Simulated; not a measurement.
# Hybrid functionals on glassy 76SiO2-24MgO (mol %) (94 atoms), part 2 of 2

Aim: see how levels and forces of glassy 76SiO2-24MgO (mol %) (94 atoms) change from semilocal to hybrid functionals, and at what cost.

Kohn-Sham DFT, PBE, PAW (set soft_2), plane waves.

The cell: 26 Si, 8 Mg and 60 O. The quench rate of 50 K/ps is orders of magnitude faster than experiment. The network of bonds at the start is that of the classical potential that made the cell. Only the Γ point is sampled, in a cell whose shortest periodic width is 11 Å.

So far. Step 8 (Functional B3LYP): Forces differ from the reference by 146 meV/Å r.m.s., 12 % of their size; the pressure by -3.3 GPa and the gap by +2.0 eV. It took 2.1 min and 17 cycles; the reference's time can't be set against it, since the two runs asked for unlike analyses. Step 9 (Changed: scf.lower_state_search = "standard" and …): Forces differ from the reference by 0.018 meV/Å r.m.s., 0.0015 % of their size.

## 11. What the reference run shows

The comparisons rest on this run, so its electronic structure is set out here.

Neighbours are counted within 2.08 Å (O-Si), 2.52 Å (O-Mg).

Length of the force by element and coordination:

```csv
element,coordination,atoms,mean length of the force (eV/Å),spread,least,most
Mg,all,8,0.988,0.219,0.598,1.33
Mg,3,3,1.05,0.197,0.873,1.33
Mg,4,5,0.951,0.224,0.598,1.30
O,all,60,1.70,0.912,0.282,4.04
O,2,47,1.69,0.915,0.282,4.02
O,3,13,1.71,0.899,0.525,4.04
Si,all,26,2.68,1.13,0.781,5.97
```

Löwdin charges by element and coordination (they lack the spilled electrons, 0.070 e an atom on average):

```csv
element,coordination,atoms,mean charge (e),spread,least,most
Mg,all,8,1.64,0.019,1.61,1.67
Mg,3,3,1.65,0.0125,1.64,1.67
Mg,4,5,1.63,0.0155,1.61,1.65
O,all,60,-0.868,0.107,-1.08,-0.767
O,2,47,-0.840,0.0881,-1.04,-0.767
O,3,13,-0.969,0.108,-1.08,-0.838
Si,all,26,1.75,0.0378,1.64,1.81
```

States in the cell by windows of 1 eV, zero at the Fermi level; the larger projections on atomic orbitals stand beside the total:

```csv
from (eV),to (eV),total,O p,Si p,O s
-18,-17,14.1,0.2,1.7,11.3
-17,-16,4.9,0.1,0.6,4.0
-16,-15,0.1,0.0,0.0,0.1
-15,-12,0.0,0.0,0.0,0.0
-12,-11,7.2,4.9,0.3,0.3
-11,-10,8.9,6.0,0.5,0.4
-10,-9,16.4,11.6,1.6,0.7
-9,-8,20.2,15.1,3.1,0.5
-8,-7,27.1,20.9,4.9,0.4
-7,-6,27.6,22.2,3.5,0.7
-6,-5,40.0,33.9,3.0,1.4
-5,-4,59.6,53.5,3.0,1.3
-4,-3,63.0,58.9,1.9,0.8
-3,-2,48.6,46.3,1.0,0.4
-2,-1,32.9,31.3,0.7,0.2
-1,0,7.0,6.7,0.1,0.0
0,1,1.5,1.4,0.0,0.0
1,2,0.0,0.0,0.0,0.0
2,3,2.0,0.1,0.1,0.4
3,4,4.3,0.4,0.5,0.6
4,5,13.1,1.2,2.7,1.8
```

The curve was stored every 0.10 eV, coarse against its broadening of 0.08 eV, so these counts are rough.

With fixed occupations the program's Fermi level is the highest filled level; weight inside the gap is the broadening of levels at its edges.

Between -26 and -18 eV lie 101 more states.

The stored curve holds about 480 of the 544 electrons; the rest, give or take the few that broadening carries across the Fermi level, lie in deeper levels below its range.

The levels nearest the highest filled one (over half full), pooled over k-points and spins:

```csv
level less the highest filled one (eV),occupation
-1.15,2
-1.09,2
-0.860,2
-0.800,2
-0.685,2
0,2
2.26,0
3.37,0
3.91,0
3.99,0
4.13,0
4.36,0
```

Electrostatic potential energy in the bc plane at fractional x = 0.530, with atoms of Si and Mg and O within 0.2 Å of it. With pseudopotentials it is smooth inside the atoms' cores, unlike the true potential.

Ten even steps from '0' (-44 eV) to '9' (11 eV), each cell a mean:
```
500378889999999998622799999998
621479999999999999400599999998
876789999999999999633799999999
988899987899999998767899999999
999999831289999997656899999999
999999720179999998777799999999
999999975689999999862269999999
999999999999999999950048988999
999999999999999999985578878899
999999999999999999999998778899
889999999999999988888998888999
988888899999999874358898889999
864465348999999840016886689999
852255348999999851027886799999
765568889999999876568899999998
126889999999999988888999999984
016999999999999999999999999983
568999999999999999999999988887
999999998878899999999999988888
999999986313789998778899988888
999999983000453575325789998889
999999764001420142001689999999
888896224546742362001689999998
754686226888998886435899999998
```
Columns run along b (10.8 Å; values clipped at the 3rd and 97th percentile), rows up along c (10.8 Å). Atoms in or near the plane, at fractional coordinates: Si at (0.34, 0.12), Si at (0.63, 0.08), Mg at (0.60, 0.45), O at (0.02, 0.32), O at (0.48, 0.09), O at (0.27, 0.78), O at (0.66, 0.93), O at (0.69, 0.69).

Valence density in the bc plane at fractional x = 0.530, with atoms of Si and Mg and O within 0.2 Å of it. It is the smooth field of the valence electrons, not physical close to the nuclei.

Ten steps, logarithmic in the rise over the least value, from '_' (0 e/Å³) to '@' (18 e/Å³), each cell a mean:
```
--##%%++::::----::..____________..::==****==::______________
--**##==........________________..::++####++::__________....
..::::..______......______________::==****==::__________....
..__________..--==--..____________..::----::..__________....
__________..--**##**--..__............::::....______________
__________..==**##**==..............::--==--::..____________
____________::==++==::..__________..::==****==::____________
______________........______________::++####++--..__________
....________________________________..--++++--::..__________
::::..________________________________..::::........____..::
----::..__......____________________________........____..::
----::..::------::______________..==++::__..::----::..__..::
::::::::--++**++--..__________..==%%@@##::::--====--..____..
..::::::--++**++--..________....--%%@@**....--====--..____..
====--::::------::______________..::--..__....::::..____..::
##**==::........______________________________________..::++
####==::__________....________________________________..--**
++==--..________..::::..______________________________..::==
::....__________..::::....______________________________....
______________....::::::..::::::..............______________
__________....::::..__..--++**++--::....::::....____________
________..::======::..::==**####++--......::..______________
______..::==****++--::::--++****==::..........______________
..--==::::==****++::......::----::::------::..______________
```
Columns run along b (10.8 Å), rows up along c (10.8 Å). Atoms in or near the plane, at fractional coordinates: Si at (0.34, 0.12), Si at (0.63, 0.08), Mg at (0.60, 0.45), O at (0.02, 0.32), O at (0.48, 0.09), O at (0.27, 0.78), O at (0.66, 0.93), O at (0.69, 0.69).

Mean Löwdin charges: Mg +1.64, O -0.87, Si +1.75 e (they miss 1.2 % of the electrons, so they add up to more than the cell's charge).

## 12. Structure statistics

These statistics describe the geometry on which the runs were made.

Density 2.49 g/cm³, 13.37 Å³ an atom.

g(r), total and by pair (bins of 0.2 Å):

```csv
r (Å),total,O-O,O-Si,O-Mg,Si-Si,Si-Mg,Mg-Mg
1.50,1.67,0.00,4.71,0.00,0.00,0.00,0.00
1.70,2.83,0.00,7.99,0.00,0.00,0.00,0.00
1.90,0.31,0.00,0.00,2.81,0.00,0.00,0.00
2.10,0.42,0.00,0.00,3.87,0.00,0.00,0.00
2.30,0.07,0.00,0.00,0.60,0.00,0.00,0.00
2.50,1.00,2.45,0.00,0.00,0.00,0.00,0.00
2.70,1.42,3.37,0.00,0.29,0.00,0.34,0.00
2.90,0.65,1.13,0.07,0.26,1.22,0.56,1.76
3.10,0.89,0.57,0.27,0.55,4.29,2.97,4.86
3.30,0.79,0.56,0.65,1.14,1.26,2.19,1.50
3.50,0.83,0.84,0.89,0.69,0.00,1.77,2.59
3.70,1.14,0.90,1.75,1.14,0.21,0.35,0.00
3.90,1.21,0.71,1.88,1.52,0.49,1.25,0.00
4.10,1.20,0.73,1.86,1.35,0.79,0.57,0.90
4.30,1.16,0.82,1.42,1.57,1.28,0.92,0.83
4.50,1.06,1.00,0.87,1.44,1.69,1.19,0.74
4.70,1.03,1.23,0.79,1.09,0.94,1.08,1.46
4.90,1.05,1.33,0.61,1.18,1.36,1.11,0.67
5.10,1.01,1.27,0.76,0.56,1.32,1.20,1.20
5.30,0.98,1.12,0.93,0.74,1.10,0.67,0.55
```

Bonds by pair of elements; cutoffs follow the first minimum of g(r), held within bounds set by covalent radii, and pairs that aren't listed don't count as bonded:

```csv
pair A-B,cutoff (Å),bonds,mean length (Å),spread (Å),shortest (Å),B about A,A about B
O-Si,2.08,104,1.62,0.047,1.52,1.73,4
O-Mg,2.52,29,2.05,0.113,1.86,0.483,3.62
```

How many atoms have how many bonded neighbours:

```csv
element,mean,2,3,4
Mg,3.62,0,3,5
O,2.22,47,13,0
Si,4,0,0,26
```

Oxygen atoms by the number of network formers (Si, P, Ge, B, Al, As, Ga) bound to them:

```csv
network formers bound to O,O atoms,per cent
0,0,0
1,16,26.7
2,44,73.3
```

Network units: each former by its oxygen neighbours and how many of them bridge to another former:

```csv
former,O neighbours,bridging O,atoms
Si,4,1,1
Si,4,3,13
Si,4,4,12
```

Rings of the network by King's shortest-path rule, up to 12 atoms, one path for each pair of neighbours; H, halogens, alkali and alkaline-earth atoms are left out, and the last column divides by all other atoms, bonded or not:

```csv
ring size (atoms),rings,per network atom
8,4,0.047
10,4,0.047
12,8,0.093
```

First main peaks of g(r), for some of the pairs, lie near 2.6 Å (O-O), 1.6 Å (O-Si), 2.0 Å (O-Mg), 3.1 Å (Si-Si), 3.1 Å (Si-Mg) and 3.1 Å (Mg-Mg). Counting bonds as in the table, 62 % of Mg atoms have 4, 78 % of O atoms have 2 and all Si atoms have 4 bonded neighbours. 73 % of the oxygens bridge two formers (Si) and 27 % are non-bridging. The commonest Si unit has 4 oxygens, 3 of them shared with other formers (13 of 26 atoms). Rings of 12 atoms are the most common (50 % of those counted); sizes run from 8 to 12, where the search stops.

Local excerpt of 14 atoms (numbers count through the whole input) about O35, which has 3 bonded neighbours where the commonest count for O is 2; x, y, z are measured from there.

```csv
atom,x,y,z,distance (Å),bonds,Löwdin charge (e),Fx,Fy,Fz (eV/Å)
O35,0.00,0.00,0.00,0.00,3,-1.05,-1.40,-0.95,0.25
Si25,1.29,0.66,0.72,1.62,4,1.75,-1.27,1.24,-0.97
Mg30,-0.47,-2.04,0.01,2.09,3,1.64,1.15,-0.01,0.66
Mg29,-1.52,0.52,1.58,2.26,4,1.63,0.79,0.43,-0.08
O75,2.40,-0.43,0.81,2.57,2,-0.79,0.19,-1.61,-0.04
O55,1.78,1.91,-0.26,2.62,2,-0.80,1.57,0.08,3.18
O62,1.12,1.32,2.14,2.75,2,-0.81,-1.96,-1.14,-2.29
O94,-0.43,-1.05,2.51,2.75,2,-1.00,-1.83,1.45,-2.43
O36,-0.43,2.45,-1.50,2.91,3,-0.87,-0.34,-1.04,-1.56
O63,1.40,0.81,-2.47,2.95,2,-0.81,-0.93,0.70,0.23
Si13,1.19,2.16,-1.66,2.97,4,1.75,-0.91,1.24,-1.43
O87,-1.36,2.46,1.06,3.01,2,-0.97,-0.20,-1.69,0.75
O82,-2.43,-2.17,0.06,3.26,3,-1.07,1.81,3.36,-1.32
Mg34,-1.78,1.21,-2.50,3.30,4,1.61,-0.71,0.68,0.04
```

The column of bonds counts only the pairs O-Si within 2.08 Å, O-Mg within 2.52 Å; other neighbours, such as metal atoms beside each other in a compound, aren't counted, and periodic images can show an atom twice.

## 13. What came out

```json
{"free energy per atom": "-702.7815 eV/atom", "pressure": "3.423 GPa", "r.m.s. force component": "1.265 eV/Å", "gap (highest filled to lowest empty level)": "2.259 eV", "wall time of the 8 DFT runs": "7.3 min"}
```

**Reading.** In order of size, the gap is 2.12 eV (LDA), 2.20 eV (PBEsol), 2.26 eV (PBE), 2.80 eV (r2SCAN), 3.87 eV (HSE06), 4.22 eV (B3LYP) and 4.63 eV (PBE0). Among the changes of functional, dispersion, potentials or spin set against this reference, functional PBE0 moves the forces most, by 165 meV/Å r.m.s. (13 %). The gap changes by +1.61 eV with HSE06.

Between filled and empty levels lie 2.26 eV (at Γ alone); a semilocal functional tends to put such gaps too low. In a disordered cell it changes from sample to sample, and tail or defect levels can set it. Counting bonds as in the table, 62 % of Mg atoms have 4, 78 % of O atoms have 2 and all Si atoms have 4 bonded neighbours. 73 % of the oxygens bridge two formers (Si) and 27 % are non-bridging.

Caveats: The force components of 1.3 eV/Å r.m.s. come partly from thermal motion and partly from the difference between the classical potential and DFT. The stress is far from hydrostatic: its diagonal is 0.1, 2.9, 7.2 GPa, compression counted positive. The pressure of 3.4 GPa is that of one thermal frame, in which the classical model's bond lengths enter as well as the volume, without the kinetic term.

Wall times in the study that this comes from, which may hold more runs than are used here (SCF and DOS, Mg4Si13O30, 94 atoms, k-mesh 1×1×1), all on 4 threads of Intel Xeon 6975P-C (Granite Rapids), shared host:

| level | cutoff | runs | wall time |
| --- | --- | --- | --- |
| PBE | 420 eV | 2 | 7.2 to 9.6 s each |
| HSE06 | 420 eV | 1 | 2.1 min |
| r2SCAN | 500 eV | 1 | 19 s |
| LDA | 420 eV | 1 | 7.8 s |
| PBE0 | 420 eV | 1 | 2.2 min |
| PBEsol | 420 eV | 1 | 8.9 s |
| B3LYP | 420 eV | 1 | 2.1 min |

[Logs are printed without paths, hosts, clocks, repeated set-up lines and the standing remarks that a program may print on its own settings, such as how far it seeks lower states.]

[Hosts, paths, dates, database ids (printed as entryN), source tags and the programs' standing remarks are cut or masked in the printed files.]
